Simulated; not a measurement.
# Simulated STM of Ta(100)-c(2x2)-Pb, hollow site, part 3 of 3

What would an STM show on Ta(100)-c(2x2)-Pb, hollow site at several biases?

Plane-wave DFT, PBEsol, built-in PAW (the session's first sound run).

So far, work function, upper face (eV): step 2 (relaxation) 4.56.

### Step 3. Band densities for the images (continued)

Level of this step: plane-wave DFT, PBEsol, built-in PAW; Tersoff-Hamann images.

Band density in the ca plane at fractional y = 0.000, with atoms of Ta and Pb within 0.2 Å of it.

Values in Å⁻³, 7 rows by 16 columns, each cell a mean:
```
0.28 0.24 0.10 0.22 0.26 0.11 0.24 0.32 0.13 0.04 0.01 0.00 0.00 0.00 0.00 0.00
0.14 0.17 0.14 0.18 0.18 0.16 0.18 0.18 0.12 0.07 0.02 0.00 0.00 0.00 0.00 0.00
0.07 0.15 0.29 0.16 0.11 0.28 0.23 0.09 0.06 0.08 0.05 0.00 0.00 0.00 0.00 0.00
0.06 0.13 0.24 0.13 0.09 0.22 0.19 0.07 0.07 0.10 0.05 0.00 0.00 0.00 0.00 0.00
0.08 0.16 0.26 0.17 0.12 0.25 0.22 0.11 0.07 0.08 0.04 0.00 0.00 0.00 0.00 0.00
0.19 0.19 0.12 0.20 0.22 0.14 0.20 0.23 0.13 0.06 0.02 0.00 0.00 0.00 0.00 0.00
0.27 0.23 0.09 0.19 0.22 0.10 0.23 0.29 0.12 0.03 0.01 0.00 0.00 0.00 0.00 0.00
```
Columns run along c (16.0 Å, from fractional 0.30 to 0.92 of the cell), rows up along a (4.7 Å). Atoms in or near the plane, at fractional coordinates: Ta at (0.33, 0.00), Ta at (0.39, 0.50), Ta at (0.46, 0.00), Ta at (0.52, 0.50), Ta at (0.58, 0.00), Pb at (0.65, 0.50).

By hand: a state at energy E under a flat barrier decays with κ = 0.512 √(barrier in eV) Å⁻¹. For the window at +0.3 V the mean barrier is 4.59 − (+0.15) = 4.44 eV, so κ = 1.08 Å⁻¹ for states at the zone centre; the fit gives 1.24 Å⁻¹. It is larger, as for states with momentum along the surface, which decay faster.

Over the biases and setpoints the corrugation runs from 0.53 to 1.5 Å.

### Step 4. Another functional: hamiltonian.xc = "rpbe"

This step: plane-wave DFT, RPBE, built-in PAW; Tersoff-Hamann images, but for the change named below.

The geometry is kept and the functional is RPBE; other changes against the main runs: but for the change named below files.

Input file input.yaml:

```yaml
crystal:
  lattice:
    - [4.6810468915, 0.0, 0.0]
    - [0.0, 4.6810468915, 0.0]
    - [0.0, 0.0, 25.835169068]
  atoms:
    - { symbol: Ta, position: [0.0, 0.0, 0.3290088785] }
    - { symbol: Ta, position: [0.5, 0.5, 0.3290088785] }
    - { symbol: Ta, position: [0.0, 0.5, 0.3930688424] }
    - { symbol: Ta, position: [0.5, 0.0, 0.3930688424] }
    - { symbol: Ta, position: [0.0, 0.0, 0.4552918654] }
    - { symbol: Ta, position: [0.5, 0.5, 0.4552918654] }
    - { symbol: Ta, position: [0.0, 0.5, 0.5184709789] }
    - { symbol: Ta, position: [0.5, 0.0, 0.5197072432] }
    - { symbol: Ta, position: [0.0, 0.0, 0.5773761249] }
    - { symbol: Ta, position: [0.5, 0.5, 0.5773761249] }
    - { symbol: Pb, position: [0.5, 0.0, 0.6458269281] }
kpoints:
  mp_grid: { grid: [14, 14, 1] }
hamiltonian:
  xc: rpbe
scf:
  occupations: { method: fermi_dirac, width: 0.05 }
  convergence: { dr2_threshold: 1.0e-09 }
  n_extra_bands: 23
efield:
  axis: 3
  dipole_correction: true
  ramp_position: 0.97
  ramp_width: 0.06
output:
  band_densities: [{ e_range: [-1.0, 0] }, { e_range: [0, 1.0] }]
  write_potential: true
  write_density: true
  volumetric_format: npy
```

Run with:

```sh
dft run input.yaml --threads 4 --pin off --max-ram 6144MiB --backend cpu --events-out ev --progress --plain --runs-dir out
```

Numbers of over 12 decimals in the logs are rounded to 6 here.

Log:

```text
[...]
Crystal: 11 atoms, lattice volume = 566.105 Å³
Basis set: ecut = 420 eV, 11039 PW (Γ)
Bands: 95, of which v1, the nominal top of the filled ones, is band 72 counted from 1 (71 counted from 0)
Symmetry: 8 space group operations
[...]
k-points: 36 of 196
[...]
SCF iter   1: F=—  HF=-111363.952297 eV  |F-HF|=—  |Δ(HF+E_count)|=         —  Δρ=6.77e-3  dr2=4.73e0  ethr=1.77e-3  p=-0.054 e·Å  D=-1.74e-2 V/Å  ΔV_dip=0.45 eV  dr2_dipole=1.24e0  V_vac-E_F(+/−)=4.48/4.03 eV  ⟨swp⟩=8.9  Hψ=17404  notcnv=0  defer=83
[...]
SCF iter  11: F=-111363.818638 eV  HF=-111363.818638 eV  |F-HF|=2.62e-10  |Δ(HF+E_count)|=   1.70e-9  Δρ=1.22e-7  dr2=2.09e-10  ethr=1.00e-12  p=-0.062 e·Å  D=-1.97e-2 V/Å  ΔV_dip=0.51 eV  dr2_dipole=1.22e-12  V_vac-E_F(+/−)=4.39/3.88 eV  ⟨swp⟩=15.2  Hψ=13119  notcnv=0
SCF 1 converged in 11 iterations: F = -111363.818638 eV  dr2 = 2.09e-10
[...]
SCF converged after 11 iterations
Free energy (F): -111363.818638 eV
[...]
Internal energy: -111363.742199 eV  (E = F + TS)
E sigma→0 (E₀):  -111363.780418 eV
Entropy (-TS):   -0.076438 eV (-6.949 meV/atom)
Fermi energy:    4.064125 eV
Dipole field:    D = -0.019718 V/Å  (p = -0.061686 e·Å, saw-weighted, corrected)
Work function:   Φ+ = 4.3899 eV   Φ− = 3.8805 eV
[...]
--- Band table (eV; the first three rows and the last of 36) ---
  k-point 0: bands = [... 68 lower, 4.5635, 4.5635, 4.6778, 4.6778, 4.7192, 4.8256, 4.8256, 5.1185, ... 19 higher]
  k-point 1: bands = [... 68 lower, 4.4183, 4.5150, 4.6010, 4.6093, 4.6591, 4.6750, 4.8422, 5.1285, ... 19 higher]
  k-point 2: bands = [... 68 lower, 4.1580, 4.2713, 4.3189, 4.4129, 4.4506, 4.5980, 4.8581, 5.0289, ... 19 higher]
  k-point 35: bands = [... 68 lower, 3.6647, 3.7243, 3.8037, 3.8037, 4.4875, 4.5090, 4.5090, 4.6103, ... 19 higher]
--- Band densities, each state counted as filled ---
  window                                       electrons  max residual (eV)  cut levels
  e_range: [-1, 0]                             14.887755             3.6e-6           0
  e_range: [0, 1]                              11.816327             4.5e-4           0
```

Run time: 91 s. Hardware: 4 threads of Arm Neoverse V1, shared host; peak memory 2.5 GiB; 5.9 min of CPU time.

This step gave:

- energy at zero smearing: -111363.7804 eV
- work function, upper face: 4.390 eV
- work function, lower face: 3.881 eV
- dipole along the normal: -0.06169 e·Å
- decay constant at -1 V: 1.268 Å⁻¹
- decay constant at +1 V: 1.135 Å⁻¹
- step between the vacuum levels: 0.5094 eV

Tip height over the top atom over a1 and a2. Constant current at the density 1.757e-04 e/Å^3, sample bias -1 V.

Ten even steps from '_' (2.36 Å) to '@' (3.33 Å):
```
==++**##%%%%@@@@@@@@@@%%%%##**++
====++**##%%@@@@@@@@@@%%##**++==
====++**##%%%%%%@@%%%%%%##**++==
----==++**####%%%%%%####**++==--
::::--==++****######****++==--::
....::--==++++******++++==--::..
____..::--====++++++====--::..__
____..::--======++======--::..__
____..::--====++++++====--::..__
....::--==++++******++++==--::..
::::--==++****######****++==--::
----==++**####%%%%%%####**++==--
====++**##%%%%%%@@%%%%%%##**++==
====++**##%%@@@@@@@@@@%%##**++==
==++**##%%%%@@@@@@@@@@%%%%##**++
++++**##%%@@@@@@@@@@@@@@%%##**++
```
Columns: a1 from 0 to 0.938; rows upwards: a2 from 0 to 0.938.

Tip height over the top atom over a1 and a2. Constant current at the density 1.021e-04 e/Å^3, sample bias +1 V.

Ten even steps from '_' (1.84 Å) to '@' (3.40 Å):
```
****####%%@@@@@@@@@@@@@@%%####**
++****##%%%%@@@@@@@@@@%%%%##****
++++**####%%%%@@@@@@%%%%####**++
====++**####%%%%%%%%%%####**++==
----==++**######%%######**++==--
::::--==++****######****++==--::
__..::--==++**********++==--::..
____::--==++++******++++==--::__
__..::--==++**********++==--::..
::::--==++****######****++==--::
----==++**######%%######**++==--
====++**####%%%%%%%%%%####**++==
++++**####%%%%@@@@@@%%%%####**++
++****##%%%%@@@@@@@@@@%%%%##****
****####%%@@@@@@@@@@@@@@%%####**
****##%%%%@@@@@@@@@@@@@@%%%%##**
```
Columns: a1 from 0 to 0.938; rows upwards: a2 from 0 to 0.938.

The work function comes to 4.39 eV, -0.20 eV from the first level.

### Step 5. Another functional: hamiltonian.xc = "lda"

This step: plane-wave DFT, LDA, built-in PAW; Tersoff-Hamann images, but for the change named below.

The geometry is kept and the functional is LDA; other changes against the main runs: but for the change named below files.

Changes to input.yaml since step 4:

```diff
@@ -20,3 +20,3 @@
 hamiltonian:
-  xc: rpbe
+  xc: lda
 scf:
```

Log:

```text
[...]
Crystal: 11 atoms, lattice volume = 566.105 Å³
Basis set: ecut = 420 eV, 11039 PW (Γ)
Bands: 95, of which v1, the nominal top of the filled ones, is band 72 counted from 1 (71 counted from 0)
Symmetry: 8 space group operations
[...]
k-points: 36 of 196
[...]
SCF iter   1: F=—  HF=-108421.246831 eV  |F-HF|=—  |Δ(HF+E_count)|=         —  Δρ=7.16e-3  dr2=4.56e0  ethr=1.77e-3  p=-0.054 e·Å  D=-1.74e-2 V/Å  ΔV_dip=0.45 eV  dr2_dipole=1.13e0  V_vac-E_F(+/−)=4.94/4.49 eV  ⟨swp⟩=8.8  Hψ=17449  notcnv=0  defer=70
[...]
SCF iter  10: F=-108421.086835 eV  HF=-108421.086835 eV  |F-HF|=0.00e0  |Δ(HF+E_count)|=   1.62e-9  Δρ=1.28e-7  dr2=2.57e-10  ethr=1.00e-12  p=-0.067 e·Å  D=-2.15e-2 V/Å  ΔV_dip=0.55 eV  dr2_dipole=1.45e-11  V_vac-E_F(+/−)=4.79/4.24 eV  ⟨swp⟩=14.7  Hψ=13108  notcnv=0
SCF 1 converged in 10 iterations: F = -108421.086835 eV  dr2 = 2.57e-10
[...]
SCF converged after 10 iterations
Free energy (F): -108421.086835 eV
[...]
Internal energy: -108421.008978 eV  (E = F + TS)
E sigma→0 (E₀):  -108421.047907 eV
Entropy (-TS):   -0.077857 eV (-7.078 meV/atom)
Fermi energy:    3.657696 eV
Dipole field:    D = -0.021472 V/Å  (p = -0.067176 e·Å, saw-weighted, corrected)
Work function:   Φ+ = 4.7913 eV   Φ− = 4.2366 eV
[...]
--- Band table (eV; the first three rows and the last of 36) ---
  k-point 0: bands = [... 68 lower, 4.1191, 4.1191, 4.2475, 4.2767, 4.2767, 4.4249, 4.4249, 4.6643, ... 19 higher]
  k-point 1: bands = [... 68 lower, 3.9769, 4.0711, 4.1924, 4.1957, 4.2486, 4.2810, 4.3881, 4.6988, ... 19 higher]
  k-point 2: bands = [... 68 lower, 3.7403, 3.8368, 3.9271, 4.0129, 4.0393, 4.1604, 4.4084, 4.5829, ... 19 higher]
  k-point 35: bands = [... 68 lower, 3.2327, 3.2885, 3.3732, 3.3732, 4.0964, 4.1333, 4.1333, 4.2252, ... 19 higher]
--- Band densities, each state counted as filled ---
  window                                       electrons  max residual (eV)  cut levels
  e_range: [-1, 0]                             14.540816             4.5e-6           0
  e_range: [0, 1]                              12.102041             5.0e-4           0
```

Wall time 86 s (4 threads); peak memory 2.5 GiB.

This step gave:

```
energy at zero smearing        : -108421.0479 eV
work function, upper face      : 4.791 eV
work function, lower face      : 4.237 eV
dipole along the normal        : -0.06718 e·Å
decay constant at -1 V         : 1.323 Å⁻¹
decay constant at +1 V         : 1.210 Å⁻¹
step between the vacuum levels : 0.5547 eV
```

Tip height over the top atom over a1 and a2. Constant current at the density 1.514e-04 e/Å^3, sample bias -1 V.

Ten even steps from '0' (2.42 Å) to '9' (3.31 Å):
```
4567889999988765
4456789999987654
3456778888877654
3345677888776543
2234566777665432
1123455666554321
0012344555443210
0012334454433210
0012344555443210
1123455666554321
2234566777665432
3345677888776543
3456778888877654
4456789999987654
4567889999988765
5567889999988765
```
Columns: a1 from 0 to 0.938; rows upwards: a2 from 0 to 0.938.

Tip height over the top atom over a1 and a2. Constant current at the density 8.780e-05 e/Å^3, sample bias +1 V.

Values in Å, 16 rows by 16 columns:
```
2.81 2.85 2.95 3.07 3.17 3.26 3.32 3.36 3.37 3.36 3.32 3.26 3.17 3.07 2.95 2.85
2.76 2.81 2.91 3.02 3.13 3.22 3.28 3.32 3.33 3.32 3.28 3.22 3.13 3.02 2.91 2.81
2.68 2.73 2.83 2.95 3.07 3.16 3.22 3.26 3.27 3.26 3.22 3.16 3.07 2.95 2.83 2.73
2.57 2.61 2.73 2.86 2.97 3.07 3.13 3.17 3.19 3.17 3.13 3.07 2.97 2.86 2.73 2.61
2.42 2.47 2.59 2.73 2.86 2.95 3.02 3.07 3.08 3.07 3.02 2.95 2.86 2.73 2.59 2.47
2.23 2.29 2.44 2.59 2.73 2.83 2.91 2.95 2.96 2.95 2.91 2.83 2.73 2.59 2.44 2.29
2.06 2.13 2.29 2.47 2.61 2.73 2.81 2.85 2.87 2.85 2.81 2.73 2.61 2.47 2.29 2.13
1.98 2.06 2.23 2.42 2.57 2.68 2.76 2.81 2.83 2.81 2.76 2.68 2.57 2.42 2.23 2.06
2.06 2.13 2.29 2.47 2.61 2.73 2.81 2.85 2.87 2.85 2.81 2.73 2.61 2.47 2.29 2.13
2.23 2.29 2.44 2.59 2.73 2.83 2.91 2.95 2.96 2.95 2.91 2.83 2.73 2.59 2.44 2.29
2.42 2.47 2.59 2.73 2.86 2.95 3.02 3.07 3.08 3.07 3.02 2.95 2.86 2.73 2.59 2.47
2.57 2.61 2.73 2.86 2.97 3.07 3.13 3.17 3.19 3.17 3.13 3.07 2.97 2.86 2.73 2.61
2.68 2.73 2.83 2.95 3.07 3.16 3.22 3.26 3.27 3.26 3.22 3.16 3.07 2.95 2.83 2.73
2.76 2.81 2.91 3.02 3.13 3.22 3.28 3.32 3.33 3.32 3.28 3.22 3.13 3.02 2.91 2.81
2.81 2.85 2.95 3.07 3.17 3.26 3.32 3.36 3.37 3.36 3.32 3.26 3.17 3.07 2.95 2.85
2.83 2.87 2.96 3.08 3.19 3.27 3.33 3.37 3.38 3.37 3.33 3.27 3.19 3.08 2.96 2.87
```
Columns: a1 from 0 to 0.938; rows upwards: a2 from 0 to 0.938.

The work function comes to 4.79 eV, +0.20 eV from the first level.

### Step 6. Varying the input

This step: plane-wave DFT, PBEsol, built-in PAW; Tersoff-Hamann images.

A run with a changed input: it repeats the earlier run that gave the images with kpoints.mp_grid.grid from [14, 14, 1] to [3, 3, 1]; its output block differs too.

Changes to input.yaml since step 5:

```diff
@@ -18,5 +18,5 @@
 kpoints:
-  mp_grid: { grid: [14, 14, 1] }
+  mp_grid: { grid: [3, 3, 1] }
 hamiltonian:
-  xc: lda
+  xc: pbesol
 scf:
```

Log:

```text
[...]
Crystal: 11 atoms, lattice volume = 566.105 Å³
Basis set: ecut = 420 eV, 11039 PW (Γ)
Bands: 95, of which v1, the nominal top of the filled ones, is band 72 counted from 1 (71 counted from 0)
Symmetry: 8 space group operations
[...]
k-points: 3 of 9
[...]
SCF iter   1: F=—  HF=-109813.184622 eV  |F-HF|=—  |Δ(HF+E_count)|=         —  Δρ=7.29e-3  dr2=6.15e0  ethr=1.77e-3  p=-0.054 e·Å  D=-1.74e-2 V/Å  ΔV_dip=0.45 eV  dr2_dipole=2.02e0  V_vac-E_F(+/−)=4.68/4.23 eV  ⟨swp⟩=9.0  Hψ=1459  notcnv=0  defer=3
[...]
SCF iter  11: F=-109812.990635 eV  HF=-109812.990635 eV  |F-HF|=1.46e-10  |Δ(HF+E_count)|=   2.10e-9  Δρ=1.04e-7  dr2=6.98e-11  ethr=1.00e-12  p=-0.066 e·Å  D=-2.12e-2 V/Å  ΔV_dip=0.55 eV  dr2_dipole=2.31e-12  V_vac-E_F(+/−)=4.66/4.11 eV  ⟨swp⟩=2.7  Hψ=532  notcnv=0
SCF 1 converged in 11 iterations: F = -109812.990635 eV  dr2 = 6.98e-11
[...]
SCF converged after 11 iterations
Free energy (F): -109812.990635 eV
[...]
Internal energy: -109812.879430 eV  (E = F + TS)
E sigma→0 (E₀):  -109812.935032 eV
Entropy (-TS):   -0.111205 eV (-10.110 meV/atom)
Fermi energy:    3.820880 eV
Dipole field:    D = -0.021210 V/Å  (p = -0.066356 e·Å, saw-weighted, corrected)
Work function:   Φ+ = 4.6573 eV   Φ− = 4.1093 eV
[...]
--- Band table (eV) ---
  k-point 0: bands = [... 68 lower, 4.2415, 4.2415, 4.4200, 4.4339, 4.4339, 4.5562, 4.5562, 4.8138, ... 19 higher]
  k-point 1: bands = [... 68 lower, 3.1840, 3.2509, 3.2944, 3.4406, 3.4471, 4.0257, 4.1346, 4.3063, ... 19 higher]
  k-point 2: bands = [... 68 lower, 3.4889, 3.5763, 3.7563, 3.7818, 3.8448, 3.9030, 4.1919, 4.3112, ... 19 higher]
--- Band densities, each state counted as filled ---
  window                                       electrons  max residual (eV)  cut levels
  e_range: [-1, 0]                             13.111111             2.3e-6           0
  e_range: [0, 1]                              12.444444             3.7e-4           0
```

It took 7.6 s on 4 threads; peak memory 0.99 GiB; 29 s of CPU time.

```
                                  quantity  this run  earlier run  difference
            work function, upper face (eV)     4.657        4.591       0.066
            work function, lower face (eV)     4.109        4.087       0.022
             dipole along the normal (e·Å)  -0.06636     -0.06105     -0.0053
              decay constant at -1 V (Å⁻¹)     1.308        1.299      0.0083
corrugation at -1 V, setpoint from 3 Å (Å)     1.039       0.9273        0.11
              decay constant at +1 V (Å⁻¹)     1.276        1.176       0.099
corrugation at +1 V, setpoint from 3 Å (Å)     1.490        1.459       0.031
```

What moves beyond 0.01 in its unit (for the dipole 0.5 % and 5e-5 e·Å, for corrugations under 0.1 Å a tenth of their size): dipole along the normal (-0.00531 e·Å), corrugation at -1 V, setpoint from 3 Å (+0.112 Å), decay constant at +1 V (+0.0995 Å⁻¹), work function, upper face (+0.0663 eV) and corrugation at +1 V, setpoint from 3 Å (+0.031 Å), among others.

The change shows in the results, which are not taken further.

### Step 7. Varying the input

Another changed input: it repeats the earlier run that gave the images with kpoints.mp_grid.grid from [14, 14, 1] to [11, 11, 1]; its output block differs too.

Changes to input.yaml since step 6:

```diff
@@ -18,3 +18,3 @@
 kpoints:
-  mp_grid: { grid: [3, 3, 1] }
+  mp_grid: { grid: [11, 11, 1] }
 hamiltonian:
```

Log:

```text
[...]
Crystal: 11 atoms, lattice volume = 566.105 Å³
Basis set: ecut = 420 eV, 11039 PW (Γ)
Bands: 95, of which v1, the nominal top of the filled ones, is band 72 counted from 1 (71 counted from 0)
Symmetry: 8 space group operations
[...]
k-points: 21 of 121
[...]
SCF iter   1: F=—  HF=-109813.165077 eV  |F-HF|=—  |Δ(HF+E_count)|=         —  Δρ=6.92e-3  dr2=5.17e0  ethr=1.77e-3  p=-0.054 e·Å  D=-1.74e-2 V/Å  ΔV_dip=0.45 eV  dr2_dipole=1.32e0  V_vac-E_F(+/−)=4.74/4.29 eV  ⟨swp⟩=8.8  Hψ=10178  notcnv=0  defer=50
[...]
SCF iter  10: F=-109813.014921 eV  HF=-109813.014921 eV  |F-HF|=3.64e-10  |Δ(HF+E_count)|=   1.83e-9  Δρ=2.05e-7  dr2=6.22e-10  ethr=1.00e-12  p=-0.059 e·Å  D=-1.90e-2 V/Å  ΔV_dip=0.49 eV  dr2_dipole=8.39e-11  V_vac-E_F(+/−)=4.59/4.10 eV  ⟨swp⟩=16.0  Hψ=8773  notcnv=0
SCF 1 converged in 10 iterations: F = -109813.014921 eV  dr2 = 6.22e-10
[...]
SCF converged after 10 iterations
Free energy (F): -109813.014921 eV
[...]
Internal energy: -109812.931967 eV  (E = F + TS)
E sigma→0 (E₀):  -109812.973444 eV
Entropy (-TS):   -0.082955 eV (-7.541 meV/atom)
Fermi energy:    3.832383 eV
Dipole field:    D = -0.018964 V/Å  (p = -0.059330 e·Å, saw-weighted, corrected)
Work function:   Φ+ = 4.5879 eV   Φ− = 4.0979 eV
[...]
--- Band table (eV; the first three rows and the last of 21) ---
  k-point 0: bands = [... 68 lower, 4.3206, 4.3206, 4.4562, 4.4562, 4.4632, 4.5922, 4.5922, 4.8625, ... 19 higher]
  k-point 1: bands = [... 68 lower, 4.1160, 4.2245, 4.3207, 4.3411, 4.3594, 4.4065, 4.6148, 4.8424, ... 19 higher]
  k-point 2: bands = [... 68 lower, 3.7556, 3.8696, 3.9117, 4.0465, 4.0965, 4.3291, 4.5312, 4.7674, ... 19 higher]
  k-point 20: bands = [... 68 lower, 3.4509, 3.5455, 3.5943, 3.6801, 4.2084, 4.2654, 4.2750, 4.4556, ... 19 higher]
--- Band densities, each state counted as filled ---
  window                                       electrons  max residual (eV)  cut levels
  e_range: [-1, 0]                             14.661157             5.7e-6           0
  e_range: [0, 1]                              11.619835             4.9e-4           0
```

Elapsed: 51 s, on 4 threads; peak memory 2.1 GiB; 3.4 min of CPU time.

```
                                  quantity  this run  earlier run  difference
            work function, upper face (eV)     4.588        4.591     -0.0031
            work function, lower face (eV)     4.098        4.087       0.011
             dipole along the normal (e·Å)  -0.05933     -0.06105      0.0017
              decay constant at -1 V (Å⁻¹)     1.298        1.299     -9.6e-4
corrugation at -1 V, setpoint from 3 Å (Å)    0.9462       0.9273       0.019
              decay constant at +1 V (Å⁻¹)     1.179        1.176      0.0034
corrugation at +1 V, setpoint from 3 Å (Å)     1.428        1.459      -0.031
```

What moves beyond 0.01 in its unit (for the dipole 0.5 % and 5e-5 e·Å, for corrugations under 0.1 Å a tenth of their size): dipole along the normal (+0.00172 e·Å), corrugation at +1 V, setpoint from 3 Å (-0.031 Å), corrugation at -1 V, setpoint from 3 Å (+0.0189 Å) and work function, lower face (+0.0111 eV).

The change shows in the results, which are not taken further.

### Step 8. Results

| Property | Result |
| --- | --- |
| work function | 4.59 eV |
| filled states, sample bias -0.3 V, setpoint the mean density at 3 Å | corrugation 0.97 Å, highest over Pb |
| filled states, sample bias -0.3 V, setpoint the mean density at 4.5 Å | corrugation 0.56 Å, highest over Pb |
| filled states, sample bias -1 V, setpoint the mean density at 3 Å | corrugation 0.93 Å, highest over Pb |
| filled states, sample bias -1 V, setpoint the mean density at 4.5 Å | corrugation 0.53 Å, highest over Pb |
| filled states, sample bias -2 V, setpoint the mean density at 3 Å | corrugation 0.96 Å, highest over Pb |
| filled states, sample bias -2 V, setpoint the mean density at 4.5 Å | corrugation 0.56 Å, highest over Pb |
| empty states, sample bias +0.3 V, setpoint the mean density at 3 Å | corrugation 1.0 Å, highest over Pb |
| empty states, sample bias +0.3 V, setpoint the mean density at 4.5 Å | corrugation 0.60 Å, highest over Pb |
| empty states, sample bias +1 V, setpoint the mean density at 3 Å | corrugation 1.5 Å, highest over Pb |
| empty states, sample bias +1 V, setpoint the mean density at 4.5 Å | corrugation 0.81 Å, highest over Pb |
| empty states, sample bias +2 V, setpoint the mean density at 4.5 Å | corrugation 0.74 Å, highest over Pb |

The bright spots lie over Pb in the filled states and over Pb in the empty states, with corrugations from 0.53 to 1.5 Å. Between 3 and 5 Å the density falls as exp(−2κz) with κ from 0.94 to 1.32 Å⁻¹, so the current drops by a factor of 6.6 to 14 per ångström. The Tersoff-Hamann model takes an s-wave tip and leaves out forces between tip and sample. The in-plane cell was held at the value typed in, not relaxed. Spin-orbit coupling is left out, which matters for the bands of elements this heavy.

[Logs are printed without paths, hosts, clocks, repeated set-up lines and the standing remarks that a program may print on its own settings, such as how far it seeks lower states.]

[Hosts, paths, dates, database ids (printed as entryN), source tags and the programs' standing remarks are cut or masked in the printed files.]
